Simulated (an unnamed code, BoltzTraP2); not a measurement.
## KCuI2 (invented, alpha-NaFeO2 type): deformation potentials from strained cells: cost of one run

unnamed code; DFT PBE, scalar-relativistic, plane waves, PAW. The cell holds 4 atoms.

File input.yaml:

```yaml
crystal:
  lattice:
    - [2.2204039917, 1.2755729774, 7.7742409555]
    - [-2.2204039917, 1.2755729774, 7.7742409555]
    - [0.0, -2.5511459548, 7.7742409555]
  atoms:
    - { symbol: K, position: [1.0, 0.0, 0.0] }
    - { symbol: Cu, position: [0.5, 0.5, 0.5] }
    - { symbol: I, position: [0.2312679504, 0.2312679504, 0.2312679504] }
    - { symbol: I, position: [0.7687320496, 0.7687320496, 0.7687320496] }
kpoints:
  mp_grid: { grid: [6, 6, 6] }
hamiltonian:
  xc: pbe
scf:
  occupations: { method: gaussian, width: 0.01 }
  n_extra_bands: 8
output:
  forces: true
  stress: true
  eigenvalues: true
  eigenstates:
    kpoints:
      - [0.0, 0.0, 0.0]
      - [0.0, 0.5, 0.5]
      - [0.5, 0.0, 0.5]
      - [0.5, 0.5, 0.0]
      - [0.5, 0.5, 0.5]
  write_potential: true
  volumetric_format: npy
relax:
  adjacent_minimum: "off"
  f_tol: 0.002
  max_steps: 30
```

Run with:

```sh
> dft run input.yaml --threads 2 --pin off --max-ram 5120MiB --backend cpu --events-out ev --progress --plain --runs-dir out
```

The cutoff in use is 420 eV. For reference, a run of the same kind (4 atoms, 32 k-points, 39 bands and 2,587 plane waves; 18 SCF cycles) took 10 s and 0.56 GiB on the same hardware.

Q: Estimate wall time and peak memory on 2 threads of Intel Xeon Platinum 8488C (Sapphire Rapids), shared host.

A cutoff of 420 eV is a sphere of radius 10.5 Å⁻¹, so a cell of 132 Å³ holds about V·G³/6π² = 2,582 plane waves. At two electrons a band, the 62 electrons need 31 bands, and 8 more are carried. Symmetry cuts the 6×6×6 mesh from 216 to 68 points. The run has 68 k-points, 39 bands and 2,605 plane waves. Taking the work of a cycle as k-points × spins × bands × plane waves, that is 2.1 times the reference, or 22 s at the reference's 18 cycles. The run needed 33 SCF cycles over 6 ionic steps, which makes it about 40 s. One copy of the wavefunctions takes 0.1 GiB at 16 bytes a coefficient, against 0.048 GiB in the reference; grids, projectors and work arrays come on top. Measured: about 37 s, with a peak of 0.65 GiB. The estimate holds within 25 %.

[Launcher and loader lines and one remark on files are left out of these logs.]

[Logs are printed without paths, hosts, clocks, repeated set-up lines and the standing remarks that a program may print on its own settings, such as how far it seeks lower states.]

[Hosts, paths, dates, database ids (printed as entryN), source tags and the programs' standing remarks are cut or masked in the printed files.]
